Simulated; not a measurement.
Records of electronic-structure calculations.

### C(111) slab, H on the bottom face (272 atoms): cheaper and dearer calculations compared

The cell holds 272 atoms: 256 C and 16 H. Cell: a = 10.089 Å, b = 10.089 Å, c = 26.021 Å, α = 90.0°, β = 90.0°, γ = 120.0°. It derives from C (diamond-structure). diamond-structure C (a = 3.567 A), (111) slab of 16 atomic planes, 4 x 4 surface cells, H on the broken bonds of the bottom face, 10 A of vacuum; displaced by a Gaussian of 0.02 A. Regions: slab, 256 atoms (256 C); hydrogen, 16 atoms (16 H). Vacuum lies along c.

- method: Kohn-Sham DFT, PBE+D4, PAW (set soft_2), plane waves (and 2 further levels or steps)
- program: unnamed code
- settings of one run: cutoff 420 eV, 2×2×1 k-mesh, Fermi-Dirac occupations, smearing width 0.05 eV, threads 8, repeats 1×1×1
- cost: 5 runs, 43 min in all on 8 threads of Arm Neoverse V1, shared host (the runs of this entry)
- notes: The program’s warnings: slots ram shed and xc potential rough in thin density. 61 levels are partly filled, by over 2 % (on the run’s k-points): no clear gap opens at this level. Levels of broken or missing bonds inside a gap of the host would look the same. The geometry was built by rule, was displaced at random and isn’t relaxed at this level: its force components are 1.3 eV/Å r.m.s. Beside vacuum, support functions can miss their usual error bounds without a warning. The main run has no spin polarisation, so any moments at edges, vacancies or dangling bonds can’t form in it.
- free energy per atom: -237.0257 eV/atom
- r.m.s. force component: 1.304 eV/Å
- wall time of the 5 DFT runs: 43 min

No finished run tests a higher cutoff or a denser k-mesh on its own, so convergence there is open, and in a cell without a clear gap sampling can be the largest error. Of the numerical variants, support functions medium (0.14 %) stays within 1 % of the reference; Γ point alone (3.1 %) and cutoff 250 eV (9.9 %) lie over 1 %. The change to functional r2SCAN+D4 (500 eV) moves the forces by 68 meV/Å r.m.s. (5.2 %).

[Hosts, paths, dates, database ids (printed as entryN), source tags and the programs' standing remarks are cut or masked in the printed files.]
